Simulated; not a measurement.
# SnGeH2 (chair-type functionalised monolayer): the gap up the ladder of methods, part 2 of 2

What gap does each level of theory give for SnGeH2 (chair-type functionalised monolayer), and in what time?

Density functionals, hybrids and G0W0, plane waves, PAW. Known limits of the many-body steps: finite bands, screening cutoff and k mesh; no spin-orbit coupling in G0W0; screening cutoff under 40 eV in some runs.

So far. Step 5 (HSE06 on the 3×3×1 mesh): Over mesh and listed points the gap is 1.351 eV, direct, at k = Γ. HSE06 against PBE: 1.351 − 0.609 = +0.742 eV. The runs also differ in mesh (6×6×1 and 3×3×1), so how much of this comes from the functional alone is not known. Step 6 (PBE0 on the 3×3×1 mesh): Over mesh and listed points the gap is 2.046 eV, direct, at k = Γ. PBE0 against HSE06: 2.046 − 1.351 = +0.695 eV, with the same mesh, files and cutoff, and both edges at the same k points.

In doubt: masses and optical values from hybrid runs of this build are listed as unsure, which bears on the screening that GW takes from such a start.

### Step 7. G0W0@PBE, 6×6×1 mesh, 1016 empty bands, screening to 90 eV, PAW set soft_1 files

G0W0 replaces the xc potential by a self-energy built once from the orbitals of the start. Levels are corrected in the window of bands that the input names, at points of the mesh.

This step: G0W0 on PBE, plane waves, PAW; PAW set soft_1.

input.yaml reads:

```yaml
crystal:
  lattice:
    - [4.397073052, 0.0, 0.0]
    - [-2.198536526, 3.8079769653, 0.0]
    - [0.0, 0.0, 31.3]
  atoms:
    - { symbol: Ge, position: [0.3333333333, 0.6666666667, 0.5153142298] }
    - { symbol: Sn, position: [0.6666666667, 0.3333333333, 0.4904890664] }
    - { symbol: H, position: [0.3333333333, 0.6666666667, 0.5649653993] }
    - { symbol: H, position: [0.6666666667, 0.3333333333, 0.4350346007] }
  periodic: [true, true, false]
kpoints:
  mp_grid: { grid: [6, 6, 1] }
hamiltonian:
  xc: pbe
  pseudopotentials: { kind: paw, paw: { folder: soft_1 } }
scf:
  occupations: { method: fixed }
  convergence: { dr2_threshold: 1.0e-10 }
gw:
  n_empty_bands: 1016
  ecut_chi: 90.0
  qp_bands: [v2, c2]
  qp_kpoints: band_edges
  screening: { model: contour_deformation }
```

On the command line:

```sh
$ dft run input.yaml --threads 8 --pin off --max-ram 17510MiB --backend cpu --events-out ev --progress --plain --runs-dir out
```

Numbers of over 12 decimals in the logs are rounded to 6 here.

The log of the run:

```text
[...]
Crystal: 4 atoms, lattice volume = 524.086 Å³
Basis set: ecut = 420 eV, 10383 PW (Γ)
Bands: 19, of which v1, the nominal top of the filled ones, is band 15 counted from 1 (14 counted from 0)
Symmetry: 6 space group operations
[...]
k-points: 7 of 36 (time reversal used)
[...]
3    17     -1.2900    -4.5148    -3.4899    -8.1756  0.6444    -1.1142    -1.1191  root
     4    14     -7.3479   -15.4171     2.6266   -12.1413  0.5975    -8.1030    -7.9971  root ?
     4    15     -6.3025   -13.8001     1.3325   -12.0216  0.6120    -6.7963    -6.7484  root
     4    16     -1.8362    -8.5692    -3.9518   -12.7652  0.6153    -1.5807    -1.5920  root
     4    17     -1.3858    -5.8281    -3.5368    -9.5139  0.6356    -1.2334    -1.2368  root
[key lines of the parts left out:]
SCF converged after 11 iterations
Free energy (F): -10350.332358 eV
Fermi energy:    -4.967307 eV
```

It took 7 min on 8 threads of INTEL XEON PLATINUM 8581C at 2.10GHz (Emerald Rapids), shared host; peak memory 15 GiB.

This step gave:

```
bands summed                                    : 1031
plane waves in the screening matrix             : 1015
G0W0 gap over the corrected points              : 1.189 eV
k of the valence top                            : 0, 0, 0
k of the conduction bottom                      : 0, 0, 0
starting gap on the mesh                        : 0.6089 eV
Z at the valence top                            : 0.6281
Z at the conduction bottom                      : 0.6390
least direct G0W0 gap over the corrected points : 1.189 eV
```

Over 5 of 7 irreducible mesh points the G0W0 gap is 1.189 eV, direct, at k = Γ. The PBE gap of this run on the mesh is 0.609 eV. The two states that bound the G0W0 gap lie that far apart at the start, so the correction of the gap is 1.189 − 0.609 = +0.580 eV. The program marks 3 of the 20 corrected levels as in doubt (energies apart, Σc rises, Z under floor), neither edge state among them.

### Step 8. G0W0@HSE06, 6×6×1 mesh, 472 empty bands, screening to 54 eV, PAW set soft_1 files

This step: G0W0 on HSE06, plane waves, PAW; PAW set soft_1.

input.yaml: that of step 7 with these lines changed.

```diff
@@ -14,3 +14,3 @@
 hamiltonian:
-  xc: pbe
+  xc: hse06
   pseudopotentials: { kind: paw, paw: { folder: soft_1 } }
@@ -18,6 +18,5 @@
   occupations: { method: fixed }
-  convergence: { dr2_threshold: 1.0e-10 }
 gw:
-  n_empty_bands: 1016
-  ecut_chi: 90.0
+  n_empty_bands: 472
+  ecut_chi: 54.0
   qp_bands: [v2, c2]
```

The log of the run:

```text
[...]
Crystal: 4 atoms, lattice volume = 524.086 Å³
Basis set: ecut = 420 eV, 10383 PW (Γ)
Bands: 19, of which v1, the nominal top of the filled ones, is band 15 counted from 1 (14 counted from 0)
Symmetry: 6 space group operations
[...]
k-points: 7 of 36 (time reversal used)
[...]
1    16     -2.6733    -8.6138    -2.9631   -12.0036  0.7188    -2.2312    -2.2466  root
     1    17     -0.8983    -5.3951    -2.9187    -8.6313  0.7365    -0.5723    -0.5810  root
[...]
4    14     -8.0468   -15.2829     2.1507   -12.7515  0.6894    -8.4401    -8.4274  root
     4    15     -6.7573   -13.8505     1.1665   -12.4467  0.6996    -6.9990    -6.9946  root
     4    16     -1.4373    -8.1424    -3.3832   -11.9585  0.7054    -0.9868    -1.0044  root
     4    17     -1.0747    -5.4438    -3.0215    -8.7647  0.7281    -0.7681    -0.7754  root
[key lines of the parts left out:]
Free energy (F): -10355.433221 eV
Fermi energy:    -5.323606 eV
```

It took 4.1 min on 8 threads; peak memory 4.2 GiB; 29 min of CPU time.

This step gave:

- bands summed: 487
- plane waves in the screening matrix: 499
- G0W0 gap over the corrected points: 1.895 eV
- k of the valence top: 0, 0, 0
- k of the conduction bottom: 0, 0, 0
- starting gap on the mesh: 1.232 eV
- Z at the valence top: 0.7157
- Z at the conduction bottom: 0.7272
- least direct G0W0 gap over the corrected points: 1.895 eV

Over 5 of 7 irreducible mesh points the G0W0 gap is 1.895 eV, direct, at k = Γ. The HSE06 gap of this run on the mesh is 1.232 eV. The two states that bound the G0W0 gap lie that far apart at the start, so the correction of the gap is 1.895 − 1.232 = +0.663 eV. G0W0@HSE06 against G0W0@PBE with 487 bands (a further run, in the table below): 1.895 − 1.202 = +0.693 eV, with the same mesh, files and cutoffs, and both edges at the same k points.

### Step 9. The ladder

Each gap is the least one over the points named; times are wall times on shared hosts, not benchmarks. A G0W0 time includes the run's own self-consistent start. Runs with listed points see these and the mesh alone, so an edge that moves elsewhere is missed. Rows marked * are further runs, not shown as steps, whose inputs differ from the G0W0 step on the same start in the columns given; solver thresholds can differ too. Rows marked ? have an edge level that the program doubts.

```csv
level,mesh,"files, cutoff","bands summed, screening",points,gap (eV),valence top,conduction bottom,least direct gap (eV),time
PBE,6×6×1,"soft_1 PAW, 420 eV",-,mesh and path,0.609,Γ,Γ,0.609,2.3 s
PBE+SOC,6×6×1,"soft_1 PAW, 420 eV",-,mesh and path,0.471,Γ,Γ,0.471,12 s
r2SCAN,6×6×1,"soft_1 PAW, 500 eV",-,mesh and listed points,0.881,Γ,Γ,0.881,3.8 s
HSE06,3×3×1,"soft_1 PAW, 420 eV",-,mesh and listed points,1.351,Γ,Γ,1.351,13 s
PBE0,3×3×1,"soft_1 PAW, 420 eV",-,mesh and listed points,2.046,Γ,Γ,2.046,13 s
G0W0@PBE*?,6×6×1,"soft_1 PAW, 420 eV","181, 27 eV",5 of 7 irreducible mesh points,1.068,Γ,Γ,1.068,16 s
G0W0@PBE*,6×6×1,"soft_1 PAW, 420 eV","487, 54 eV",5 of 7 irreducible mesh points,1.202,Γ,Γ,1.202,80 s
G0W0@PBE,6×6×1,"soft_1 PAW, 420 eV","1031, 90 eV",5 of 7 irreducible mesh points,1.189,Γ,Γ,1.189,7 min
G0W0@PBE*,3×3×1,"soft_1 PAW, 420 eV","487, 54 eV",2 of 3 irreducible mesh points,1.032,Γ,Γ,1.032,23 s
G0W0@HSE06,6×6×1,"soft_1 PAW, 420 eV","487, 54 eV",5 of 7 irreducible mesh points,1.895,Γ,Γ,1.895,4.1 min
```

### Step 10. Outcome

| Item | Value |
| --- | --- |
| PBE, over mesh and path | 0.609 eV |
| PBE+SOC, over mesh and path | 0.471 eV |
| r2SCAN, over mesh and listed points | 0.881 eV |
| HSE06, over mesh and listed points | 1.351 eV |
| PBE0, over mesh and listed points | 2.046 eV |
| G0W0@PBE (1031 bands, 6×6×1), over 5 of 7 irreducible mesh points | 1.189 eV |
| G0W0@HSE06, over 5 of 7 irreducible mesh points | 1.895 eV |
| known limits | finite bands, screening cutoff and k mesh; no spin-orbit coupling in G0W0; screening cutoff under 40 eV in some runs |

In words: The rows run from 0.471 eV (PBE+SOC) to 2.046 eV (PBE0). They differ in mesh, plane-wave cutoff, bands and screening cutoff of G0W0 and the points over which the gap was sought as well as in level, so only pairs that share these are like for like. PBE+SOC against PBE: 0.471 − 0.609 = −0.138 eV, with the same mesh, set of files (read in its fully relativistic form for the spin-orbit run) and cutoff, and both edges at the same k points. PBE0 against HSE06: 2.046 − 1.351 = +0.695 eV, with the same mesh, files and cutoff, and both edges at the same k points. G0W0@HSE06 against G0W0@PBE with 487 bands: 1.895 − 1.202 = +0.693 eV, with the same mesh, files and cutoffs, and both edges at the same k points. G0W0@PBE (1031 bands, 6×6×1) moves the gap of its own start on the mesh by 1.189 − 0.609 = +0.580 eV, between the same two levels. Both edges that PBE shows over mesh and path lie at k points where levels were corrected. Levels at other points were not corrected, so a lower G0W0 gap elsewhere in the zone is not ruled out. G0W0@HSE06 moves the gap of its own start on the mesh by 1.895 − 1.232 = +0.663 eV, between the same two levels. Both edges that HSE06 shows over mesh and listed points lie at k points where levels were corrected. Levels at other points were not corrected, so a lower G0W0 gap elsewhere in the zone is not ruled out. What spin-orbit coupling does to the G0W0 levels was not computed, so no sum with the G0W0 gap is formed. For G0W0@PBE: from 181 bands and 27 eV to 1031 bands and 90 eV the gap moves by 1.189 − 1.068 = +0.121 eV (rung by rung 1.068, 1.202, 1.189 eV); bands and screening cutoff rise together, so their parts are not told apart. An edge row is in doubt in the run with 181 bands, so no limit is drawn and it is not known. The other G0W0 rows are shown at one basis each (487 bands), so their distance from the limit is not known here. With the 3×3×1 mesh in place of the 6×6×1 mesh and all else as in the G0W0@PBE row with 487 bands, the gap differs by 1.032 − 1.202 = −0.170 eV, and that of the start by 0.582 − 0.609 = −0.027 eV. For G0W0@PBE (1031 bands, 6×6×1): the program marks 3 of the 20 corrected levels as in doubt (energies apart, Σc rises, Z under floor), neither edge state among them. The G0W0 runs are scalar-relativistic. G0W0 is shown with one set of atomic data (soft_1 PAW), so the error from the files is not known here. A screening cutoff under 40 eV is crude: G0W0@PBE with 181 bands at 27 eV. Failed or unusable runs of this series, left out of the table: G0W0@PBE (6×6×1 mesh, soft_1 PAW files, 420 eV, 1866 empty bands) reached its time limit after 25 min.

[Paths, hosts, dates, memory and timing lines, banners, echoed tables and standing remarks are left out of the program output.]

[Logs are printed without paths, hosts, clocks, repeated set-up lines and the standing remarks that a program may print on its own settings, such as how far it seeks lower states.]

[Runs of the session that timed out or met a known fault of the program may be left out.]

[Cells called generated may have been cut or substituted from an entry of the Crystallography Open Database or the Materials Project.]

[Hosts, paths, dates, database ids (printed as entryN), source tags and the programs' standing remarks are cut or masked in the printed files.]
